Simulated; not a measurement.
# From PBEsol to G0W0: SnC (honeycomb monolayer), part 2 of 2

Wanted: the gap of SnC (honeycomb monolayer) with a many-body correction, and the time that it takes.

PBEsol, then G0W0 on it, plane waves, PAW. Known limits of the many-body steps: finite bands, screening cutoff and k mesh; no spin-orbit coupling in G0W0; screening cutoff under 40 eV in some runs.

So far. Step 2 (Bands along the symmetry lines): Over mesh and path the gap is 1.161 eV, from k = (0.333, 0.333, 0.000) to k = Γ. The least direct gap found is 1.766 eV, at k = Γ. The program's warnings for this run: xc potential rough in thin density. Step 3 (The quasiparticle correction): Over 6 of 7 irreducible mesh points the G0W0 gap is 2.275 eV, from k = (0.333, 0.333, 0.000) to k = Γ. The PBEsol gap of this run on the mesh is 1.161 eV.

## (4) Spin-orbit coupling in PBEsol

This run has two-component orbitals with spin-orbit coupling.

This step: DFT, PBEsol with spin-orbit coupling, plane waves, PAW; PAW set soft_1.

input.yaml

```yaml
crystal:
  lattice:
    - [3.5557480248, 0.0, 0.0]
    - [-1.7778740124, 3.0793681189, 0.0]
    - [0.0, 0.0, 23.2]
  atoms:
    - { symbol: Sn, position: [0.3333333333, 0.6666666667, 0.5] }
    - { symbol: C, position: [0.6666666667, 0.3333333333, 0.5] }
  periodic: [true, true, false]
kpoints:
  mp_grid: { grid: [6, 6, 1] }
  band_path:
    path: [[0.0, 0.0, 0.0], [0.5, 0.0, 0.0], [0.3333333333, 0.3333333333, 0.0]]
    npoints: 1
hamiltonian:
  xc: pbesol
  pseudopotentials: { kind: paw_fr, paw: { folder: soft_1 }, xc_functional: pbe }
scf:
  occupations: { method: fermi_dirac, width: 0.02 }
  n_extra_bands: 8
magnetization:
  noncollinear: true
  spin_orbit: true
output:
  eigenvalues: true
  write_density: true
  write_potential: true
  elf: true
  volumetric_format: npy
```

Started as:

```console
dft run input.yaml --threads 4 --pin off --max-ram 17510MiB --backend cpu --events-out ev --progress --plain --runs-dir out
```

Numbers of over 12 decimals in the logs are rounded to 6 here.

Log:

```text
[...]
non-collinear run that drives no moment, with spin-orbit: no starting moment large enough to seed its density (crystal.atoms[].spin), no starting occupations that ask for one, no magnetisation constraint and no magnetic field, so the semilocal B_xc is pinned to zero
Crystal: 2 atoms, lattice volume = 254.027 Å³
Basis set: ecut = 420 eV, 4907 PW (Γ)
Bands: 26, of which v1, the nominal top of the filled ones, is band 18 counted from 1 (17 counted from 0)
Symmetry: 12 space group operations + 12 with time reversal
[...]
k-points: 7 of 36 (time reversal used)
Projection manifold: j_resolved (fully-relativistic pseudo-atomic orbitals)
[...]
SCF iter   1: F=—  HF=-6198.299078 eV  |F-HF|=—  |Δ(HF+E_count)|=         —  Δρ=4.51e-2  dr2=9.19e0  dr2_m=0.00e0 (ungated)  ethr=3.10e-3  |M|=0.00e0 ∫|m|=0.00e0 μB  |m|>n=0.0e0 m-floor=0.0e0 τ_xc=0.0e0  β_m=0.30  ⟨swp⟩=17.4  Hψ=1896  notcnv=0
[...]
SCF iter   8: F=-6195.884234 eV  HF=-6195.884234 eV  |F-HF|=5.33e-9  |Δ(HF+E_count)|=   3.12e-9  Δρ=2.03e-6  dr2=8.51e-9  dr2_m=0.00e0 (ungated)  ethr=5.56e-10  |M|=0.00e0 ∫|m|=0.00e0 μB  |m|>n=0.0e0 m-floor=0.0e0 τ_xc=0.0e0  ⟨swp⟩=3.3  Hψ=403  notcnv=0
SCF 1 converged in 8 iterations: F = -6195.884234 eV  dr2 = 8.51e-9
[...]
SCF converged after 8 iterations
Magnetization: |M| = 0.0000 μB,  M = (+0.0000, +0.0000, +0.0000) μB
Absolute magnetization: 0.0000 μB (∫|m|)
  site 0: m = (+0.0000, +0.0000, +0.0000) μB, |m| = 0.0000 μB  (R = 0.85 Å)
  site 1: m = (+0.0000, +0.0000, +0.0000) μB, |m| = 0.0000 μB  (R = 0.85 Å)
Free energy (F): -6195.884234 eV
[...]
Internal energy: -6195.884234 eV  (E = F + TS)
E sigma→0 (E₀):  -6195.884234 eV
Fermi energy:    -4.025954 eV
[...]
--- Band table (eV; the first three rows and the last of 7) ---
  k-point 0: bands = [... 14 lower, -5.2874, -5.2874, -5.1659, -5.1659, -3.4507, -3.4507, -0.5262 (-0.5306°), -0.5262 (-0.5306°), ... 4 higher]
  k-point 1: bands = [... 14 lower, -7.2512, -7.2512, -5.8409, -5.8409, -2.2309, -2.2309, -0.3520 (-0.3530°), -0.3520 (-0.3530°), ... 4 higher]
  k-point 2: bands = [... 14 lower, -6.8279, -6.8279, -6.1558, -6.1558, -1.7024, -1.7024, -1.1985, -1.1985, ... 4 higher]
  k-point 6: bands = [... 14 lower, -9.5110, -9.2717, -4.6229, -4.6095, -2.5574, -2.5456, 0.7161, 0.7200, ... 4 higher]
  ° read free of the cell's end (the report's vacuum.weakly_bound_levels)
```

The job ended after 6.8 s (4 threads of Arm Neoverse V1, shared host; peak memory 0.85 GiB; 25 s of CPU time).

Numbers from this step:

```yaml
gap: 1.159 eV
valence_top_at: K
conduction_bottom_at: Γ
least_direct_gap: 1.715 eV
cell_height: 23.2 Å
thickness_between_outer_atoms: 0 Å
ionisation_potential_top_face: 4.609 eV
electron_affinity_top_face: 3.451 eV
```

Over mesh and listed points the gap is 1.159 eV, from k = (0.333, 0.333, 0.000) to k = Γ. The least direct gap found is 1.715 eV, at k = Γ. PBEsol+SOC against PBEsol: 1.159 − 1.161 = −0.002 eV, with the same mesh, set of files (read in its fully relativistic form for the spin-orbit run) and cutoff, and both edges at the same k points. The spin-orbit run sees mesh and listed points alone, so its gap is an upper bound: the coupling can move an edge off these points, the more so as this crystal has no centre of inversion, and the change over the zone, its sign included where it is small, is not known. The program's warnings for this run: xc potential rough in thin density.

## (5) Side by side

Each gap is the least one over the points named; times are wall times on shared hosts, not benchmarks. A G0W0 time includes the run's own self-consistent start. Runs with listed points see these and the mesh alone, so an edge that moves elsewhere is missed. Rows marked * are further runs, not shown as steps, whose inputs differ from the G0W0 step on the same start in the columns given; solver thresholds can differ too.

```csv
level,mesh,"files, cutoff","bands summed, screening",points,gap (eV),valence top,conduction bottom,least direct gap (eV),time
PBEsol,6×6×1,"soft_1 PAW, 420 eV",-,mesh and path,1.161,"(0.333, 0.333, 0.000)",Γ,1.766,2.3 s
PBEsol+SOC,6×6×1,"soft_1 PAW, 420 eV",-,mesh and listed points,1.159,"(0.333, 0.333, 0.000)",Γ,1.715,6.8 s
G0W0@PBEsol*,6×6×1,"soft_1 PAW, 420 eV","133, 36 eV",6 of 7 irreducible mesh points,2.139,"(0.333, 0.333, 0.000)",Γ,2.585,18 s
G0W0@PBEsol,6×6×1,"soft_1 PAW, 420 eV","311, 65 eV",6 of 7 irreducible mesh points,2.275,"(0.333, 0.333, 0.000)",Γ,2.825,82 s
```

## (6) What came out

```json
{
 "PBEsol gap over mesh and path": "1.161 eV, from k = (0.333, 0.333, 0.000) to k = Γ",
 "G0W0@PBEsol gap over 6 of 7 irreducible mesh points": "2.275 eV, from k = (0.333, 0.333, 0.000) to k = Γ",
 "PBEsol+SOC gap over mesh and listed points": "1.159 eV",
 "GW settings": "6×6×1 mesh, 302 empty bands, screening to 65 eV, PAW set soft_1 files",
 "known limits": "finite bands, screening cutoff and k mesh; no spin-orbit coupling in G0W0; screening cutoff under 40 eV in some runs"
}
```

In words: Over 6 of 7 irreducible mesh points the G0W0 gap is 2.275 eV, from k = (0.333, 0.333, 0.000) to k = Γ. The PBEsol gap of this run on the mesh is 1.161 eV. The two states that bound the G0W0 gap lie that far apart at the start, so the correction of the gap is 2.275 − 1.161 = +1.114 eV. The valence state moves by −4.956 − (−4.614) = −0.342 eV and the conduction state by −2.682 − (−3.454) = +0.772 eV, on the run's own scale; with 133 bands the edge states move by −0.077 and +0.902 eV, so the split between the edges depends on the bands and cutoff. Both edges that PBEsol shows over mesh and path lie at k points where levels were corrected. Levels at other points were not corrected, so a lower G0W0 gap elsewhere in the zone is not ruled out. From 133 bands and 36 eV to 311 bands and 65 eV the gap moves by 2.275 − 2.139 = +0.136 eV; bands and screening cutoff rise together, so their parts are not told apart. Two runs can't test a law of convergence, so the limit is not known. PBEsol+SOC against PBEsol: 1.159 − 1.161 = −0.002 eV, with the same mesh, set of files (read in its fully relativistic form for the spin-orbit run) and cutoff, and both edges at the same k points. The spin-orbit run sees mesh and listed points alone, so its gap is an upper bound: the coupling can move an edge off these points, the more so as this crystal has no centre of inversion, and the change over the zone, its sign included where it is small, is not known. What spin-orbit coupling does to the G0W0 levels was not computed, so no sum with the G0W0 gap is formed. The G0W0 runs are scalar-relativistic. No pair of G0W0 runs that differ in the mesh alone is shown (6×6×1 is a supercell whose nearest images lie 21 Å apart), so the error from the mesh is not known here. G0W0 is shown with one set of atomic data (soft_1 PAW), so the error from the files is not known here. A screening cutoff under 40 eV is crude: G0W0@PBEsol with 133 bands at 36 eV.

[Paths, hosts, dates, memory and timing lines, banners, echoed tables and standing remarks are left out of the program output.]

[Logs are printed without paths, hosts, clocks, repeated set-up lines and the standing remarks that a program may print on its own settings, such as how far it seeks lower states.]

[Runs of the session that timed out or met a known fault of the program may be left out.]

[Cells called generated may have been cut or substituted from an entry of the Crystallography Open Database or the Materials Project.]

[Hosts, paths, dates, database ids (printed as entryN), source tags and the programs' standing remarks are cut or masked in the printed files.]
